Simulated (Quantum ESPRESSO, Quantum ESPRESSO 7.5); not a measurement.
**Complex bands of SrTiO3 (cubic perovskite type) under compression and tension**

How does squeezing or stretching SrTiO3 (cubic perovskite type) change its quality as a tunnel barrier?

Main program and level: Quantum ESPRESSO 7.5; plane-wave DFT, PBE, GBRV ultrasoft pseudopotentials.

## (1) The starting structure

The structure is cubic, space group Pm-3m (No. 221). The conventional cell has a = 3.704 Å, b = 3.704 Å, c = 3.704 Å, α = 90.00°, β = 90.00°, γ = 90.00°. Nearest to Sr lie 12 O at 2.62 Å. Nearest to O lie 2 Ti at 1.85 Å and 4 Sr at 2.62 Å. Nearest to Ti lie 6 O at 1.85 Å. Farther neighbours and most contacts between anions are not listed.

## (2) SCF with pw.x, a = 3.704 Å

pwcond needs a cell whose third axis lies along the current and stands perpendicular to the other two.

The input, a0.scf.in:

```
&control
  prefix = 'a0.scf'
  outdir = './out'
  pseudo_dir = './pseudo'
  calculation = 'scf'
  tprnfor = .true.
/
&system
  ibrav = 0
  nat = 5
  ntyp = 3
  ecutwfc = 40
  ecutrho = 200
  occupations = 'fixed'
  nbnd = 24
/
&electrons
  conv_thr = 1e-09
  mixing_beta = 0.6
  electron_maxstep = 120
/
ATOMIC_SPECIES
  Sr  87.6200  sr_pbe_v1.uspp.F.UPF
  O   15.9990  o_pbe_v1.2.uspp.F.UPF
  Ti  47.8670  ti_pbe_v1.4.uspp.F.UPF
CELL_PARAMETERS angstrom
  3.70400000000000 0.00000000000000 0.00000000000000
  0.00000000000000 3.70400000000000 0.00000000000000
  0.00000000000000 0.00000000000000 3.70400000000000
ATOMIC_POSITIONS crystal
  Sr  0.000000000000 0.000000000000 0.000000000000
  O   0.500000000000 0.500000000000 0.000000000000
  Ti  0.500000000000 0.500000000000 0.500000000000
  O   0.500000000000 0.000000000000 0.500000000000
  O   0.000000000000 0.500000000000 0.500000000000
K_POINTS automatic
  6 6 6 0 0 0
```

Run with:

```bash
> OMP_NUM_THREADS=1 mpirun -n 4 pw.x -nk 4 -in a0.scf.in > a0.scf.out
```

Log:

```text
Program PWSCF v.7.5 starts
[citation notice left out]

     Parallel version (MPI & OpenMP), running on       4 processor cores
     Number of MPI processes:                 4
     Threads/MPI process:                     1

     MPI processes distributed on     1 nodes
[...]
Current dimensions of program PWSCF are:
     Max number of different atomic species (ntypx) = 10
     Max number of k-points (npk) =  40000
     Max angular momentum in pseudopotentials (lmaxx) =  4
     Message from routine setup:
     using ibrav=0 with symmetry is DISCOURAGED, use correct ibrav instead

     K-points division:     npool     =       4
     Subspace diagonalization in iterative solution of the eigenvalue problem:
     a serial algorithm will be used

     G-vector sticks info
     --------------------
     sticks:   dense  smooth     PW     G-vecs:    dense   smooth      PW
     Sum         777     621    193                16375    11753    2103

     Using Slab Decomposition

     bravais-lattice index     =            0
     lattice parameter (alat)  =       6.9995  a.u.
     unit-cell volume          =     342.9332 (a.u.)^3
     number of atoms/cell      =            5
     number of atomic types    =            3
     number of electrons       =        40.00
     number of Kohn-Sham states=           24
     kinetic-energy cutoff     =      40.0000  Ry
     charge density cutoff     =     200.0000  Ry
     scf convergence threshold =      1.0E-09
     mixing beta               =       0.6000
     number of iterations used =            8  plain     mixing
     Exchange-correlation=  SLA  PW   PBX  PBC
                           (   1   4   3   4   0   0   0)

     celldm(1)=   6.999546  celldm(2)=   0.000000  celldm(3)=   0.000000
     celldm(4)=   0.000000  celldm(5)=   0.000000  celldm(6)=   0.000000

     crystal axes: (cart. coord. in units of alat)
               a(1) = (   1.000000   0.000000   0.000000 )
               a(2) = (   0.000000   1.000000   0.000000 )
               a(3) = (   0.000000   0.000000   1.000000 )

     reciprocal axes: (cart. coord. in units 2 pi/alat)
               b(1) = (  1.000000  0.000000  0.000000 )
               b(2) = (  0.000000  1.000000  0.000000 )
               b(3) = (  0.000000  0.000000  1.000000 )

     PseudoPot. # 1 for Sr read from file:
     ./pseudo/sr_pbe_v1.uspp.F.UPF
     Pseudo is Ultrasoft + core correction, Zval = 10.0
     Generated by new atomic code, or converted to UPF format
     Using radial grid of  883 points,  6 beta functions with:
                l(1) =   0
                l(2) =   0
                l(3) =   1
                l(4) =   1
                l(5) =   2
                l(6) =   2
     Q(r) pseudized with  6 coefficients,  rinner =    1.400   1.400   1.400
                                                       1.400   1.400

     PseudoPot. # 2 for O  read from file:
     ./pseudo/o_pbe_v1.2.uspp.F.UPF
     Pseudo is Ultrasoft + core correction, Zval =  6.0
     Generated by new atomic code, or converted to UPF format
     Using radial grid of  737 points,  5 beta functions with:
                l(1) =   0
                l(2) =   0
                l(3) =   1
                l(4) =   1
                l(5) =   2
     Q(r) pseudized with  8 coefficients,  rinner =    0.900   0.900   0.900
                                                       0.900   0.900

     PseudoPot. # 3 for Ti read from file:
     ./pseudo/ti_pbe_v1.4.uspp.F.UPF
     Pseudo is Ultrasoft + core correction, Zval = 12.0
     Generated by new atomic code, or converted to UPF format
     Using radial grid of  851 points,  6 beta functions with:
                l(1) =   0
                l(2) =   0
                l(3) =   1
                l(4) =   1
                l(5) =   2
                l(6) =   2
     Q(r) pseudized with  6 coefficients,  rinner =    1.000   1.000   1.000
                                                       1.000   1.000

     atomic species   valence    mass     pseudopotential
     Sr               10.00    87.62000     Sr( 1.00)
     O                 6.00    15.99900     O ( 1.00)
     Ti               12.00    47.86700     Ti( 1.00)

     48 Sym. Ops., with inversion, found

   Cartesian axes

     site n.     atom                  positions (alat units)
         1        Sr     tau(   1) = (   0.0000000   0.0000000   0.0000000  )
         2        O      tau(   2) = (   0.5000000   0.5000000   0.0000000  )
         3        Ti     tau(   3) = (   0.5000000   0.5000000   0.5000000  )
         4        O      tau(   4) = (   0.5000000   0.0000000   0.5000000  )
         5        O      tau(   5) = (   0.0000000   0.5000000   0.5000000  )

     number of k points=    20
                       cart. coord. in units 2pi/alat
        k(    1) = (   0.0000000   0.0000000   0.0000000), wk =   0.0092593
        k(    2) = (   0.0000000   0.0000000   0.1666667), wk =   0.0555556
        k(    3) = (   0.0000000   0.0000000   0.3333333), wk =   0.0555556
        k(    4) = (   0.0000000   0.0000000  -0.5000000), wk =   0.0277778
        k(    5) = (   0.0000000   0.1666667   0.1666667), wk =   0.1111111
        k(    6) = (   0.0000000   0.1666667   0.3333333), wk =   0.2222222
        k(    7) = (   0.0000000   0.1666667  -0.5000000), wk =   0.1111111
        k(    8) = (   0.0000000   0.3333333   0.3333333), wk =   0.1111111
        k(    9) = (   0.0000000   0.3333333  -0.5000000), wk =   0.1111111
        k(   10) = (   0.0000000  -0.5000000  -0.5000000), wk =   0.0277778
[...]
k(   20) = (  -0.5000000  -0.5000000  -0.5000000), wk =   0.0092593

     Dense  grid:    16375 G-vectors     FFT dimensions: (  32,  32,  32)

     Smooth grid:    11753 G-vectors     FFT dimensions: (  30,  30,  30)

     Estimated max dynamical RAM per process >      30.52 MB

     Estimated total dynamical RAM >     110.07 MB

     Check: negative core charge=   -0.000006

     Initial potential from superposition of free atoms

     starting charge      38.9663, renormalised to      40.0000

     negative rho (up, down):  6.645E-02 0.000E+00
     Starting wfcs are   35 randomized atomic wfcs

     total cpu time spent up to now is        1.5 secs

     per-process dynamical memory:    31.1 Mb

     Self-consistent Calculation

     iteration #  1     ecut=    40.00 Ry     beta= 0.60
     Davidson diagonalization with overlap
     ethr =  1.00E-02,  avg # of iterations =  1.9

     negative rho (up, down):  6.541E-02 0.000E+00

     total cpu time spent up to now is        1.8 secs

     total energy              =    -286.52167960 Ry
     estimated scf accuracy    <       0.95701996 Ry

     iteration #  2     ecut=    40.00 Ry     beta= 0.60
[...]
negative rho (up, down):  6.564E-02 0.000E+00

[...]
total energy              =    -286.42319005 Ry
     estimated scf accuracy    <       2.16604596 Ry

     iteration #  3     ecut=    40.00 Ry     beta= 0.60
[...]
negative rho (up, down):  6.678E-02 0.000E+00

[...]
total energy              =    -286.91090504 Ry
     estimated scf accuracy    <       0.12698890 Ry

     iteration #  4     ecut=    40.00 Ry     beta= 0.60
[...]
negative rho (up, down):  6.754E-02 0.000E+00

[...]
total energy              =    -286.91438229 Ry
     estimated scf accuracy    <       0.02006883 Ry

     iteration #  5     ecut=    40.00 Ry     beta= 0.60
[...]
negative rho (up, down):  6.757E-02 0.000E+00

[...]
total energy              =    -286.91974785 Ry
     estimated scf accuracy    <       0.00134732 Ry

     iteration #  6     ecut=    40.00 Ry     beta= 0.60
[...]
negative rho (up, down):  6.752E-02 0.000E+00

[...]
total energy              =    -286.91995375 Ry
     estimated scf accuracy    <       0.00002279 Ry

     iteration #  7     ecut=    40.00 Ry     beta= 0.60
[...]
negative rho (up, down):  6.751E-02 0.000E+00

[...]
total energy              =    -286.91996510 Ry
     estimated scf accuracy    <       0.00001076 Ry

     iteration #  8     ecut=    40.00 Ry     beta= 0.60
[...]
negative rho (up, down):  6.750E-02 0.000E+00

[...]
total energy              =    -286.91996772 Ry
     estimated scf accuracy    <       0.00000057 Ry

     iteration #  9     ecut=    40.00 Ry     beta= 0.60
[...]
negative rho (up, down):  6.750E-02 0.000E+00

[...]
total energy              =    -286.91996782 Ry
     estimated scf accuracy    <       0.00000004 Ry

     iteration # 10     ecut=    40.00 Ry     beta= 0.60
[...]
negative rho (up, down):  6.750E-02 0.000E+00

[...]
total energy              =    -286.91996783 Ry
     estimated scf accuracy    <          2.3E-09 Ry

     iteration # 11     ecut=    40.00 Ry     beta= 0.60
[...]
negative rho (up, down):  6.750E-02 0.000E+00

[...]
End of self-consistent calculation

          k = 0.0000 0.0000 0.0000 (  1419 PWs)   bands (ev):

   -43.2376 -19.7974 -19.6530 -19.6530 -19.6530  -5.4714  -4.4071  -4.4071
    -1.8529  -1.8529  -1.8529   9.6213   9.6213   9.6213  11.0095  11.0095
    11.0095  12.2776  12.2776  12.2776  14.6443  14.6443  14.6443  17.7992

          k = 0.0000 0.0000 0.1667 (  1438 PWs)   bands (ev):

   -43.2370 -19.8588 -19.6512 -19.6512 -19.6144  -5.5211  -4.3912  -4.3383
    -1.8316  -1.8316  -1.6053   9.1857   9.5506   9.5506  10.6074  10.6074
    10.7067  11.3665  12.1043  12.1043  14.7046  15.3843  15.3843  18.0292

          k = 0.0000 0.0000 0.3333 (  1458 PWs)   bands (ev):

   -43.2357 -19.9527 -19.6474 -19.6474 -19.5646  -5.7505  -4.3592  -3.9532
    -1.7885  -1.7885  -1.1841   8.2060   9.4023   9.4023   9.9814   9.9814
    10.1485  10.1894  11.9128  11.9128  14.8318  16.6048  16.6048  18.1187

          k = 0.0000 0.0000-0.5000 (  1462 PWs)   bands (ev):

   -43.2351 -19.9942 -19.6456 -19.6456 -19.5443  -5.8831  -4.3430  -3.6905
    -1.7666  -1.7666  -0.9991   7.6610   9.3245   9.3245   9.7117   9.7255
     9.7255   9.9620  11.8447  11.8447  14.8991  17.1728  17.1728  18.1328

          k = 0.0000 0.1667 0.1667 (  1440 PWs)   bands (ev):

   -43.2363 -19.8737 -19.6887 -19.6493 -19.5845  -5.4811  -4.3905  -4.3178
    -1.8085  -1.7215  -1.5133   8.8595   9.3702   9.4801   9.8575  10.2973
    11.0278  11.1374  11.6133  11.8594  15.3342  15.5091  15.7383  18.4973

          k = 0.0000 0.1667 0.3333 (  1468 PWs)   bands (ev):

   -43.2351 -19.9276 -19.6940 -19.6457 -19.5689  -5.5769  -4.3175  -4.0788
    -1.7616  -1.6484  -1.2358   8.1151   8.7501   9.2722   9.3293   9.7608
    10.3412  11.0693  11.3953  11.5975  15.4995  16.6227  16.6583  18.7011

[...]
highest occupied, lowest unoccupied level (ev):    12.4803   14.6443

!    total energy              =    -286.91996783 Ry
     estimated scf accuracy    <          3.1E-11 Ry

     The total energy is the sum of the following terms:
     one-electron contribution =     -60.41969230 Ry
     hartree contribution      =      56.60409996 Ry
     xc contribution           =     -59.06575915 Ry
     ewald contribution        =    -224.03861634 Ry

     convergence has been achieved in  11 iterations

     negative rho (up, down):  6.750E-02 0.000E+00

     Forces acting on atoms (cartesian axes, Ry/au):

     atom    1 type  1   force =     0.00000000    0.00000000    0.00000000
     atom    2 type  2   force =     0.00000000    0.00000000    0.00000000
     atom    3 type  3   force =     0.00000000    0.00000000    0.00000000
     atom    4 type  2   force =     0.00000000    0.00000000    0.00000000
     atom    5 type  2   force =     0.00000000    0.00000000    0.00000000

     Total force =     0.000000     Total SCF correction =     0.000000

[...]
=------------------------------------------------------------------------------=
   JOB DONE.
=------------------------------------------------------------------------------=
```

Run time: 7.2 s. Hardware: 4 MPI ranks of Intel Xeon at 2.70GHz, shared host; peak memory 0.3 GiB.

This step gave:

* free energy: -3903.7450 eV
* valence top, on the run's zero: 12.48 eV
* conduction bottom, on the run's zero: 14.64 eV
* gap by band count: 2.164 eV

(Continued in part 2 of 5.)

[Logs are printed without paths, hosts, clocks, repeated set-up lines and the standing remarks that a program may print on its own settings, such as how far it seeks lower states.]

[Hosts, paths, dates, database ids (printed as entryN), source tags and the programs' standing remarks are cut or masked in the printed files.]

[Maps of the electrostatic potential energy from the unnamed code leave out the sawtooth potential of an applied field or a dipole correction, so their vacuum need not be flat; planar profiles and work functions include it.]
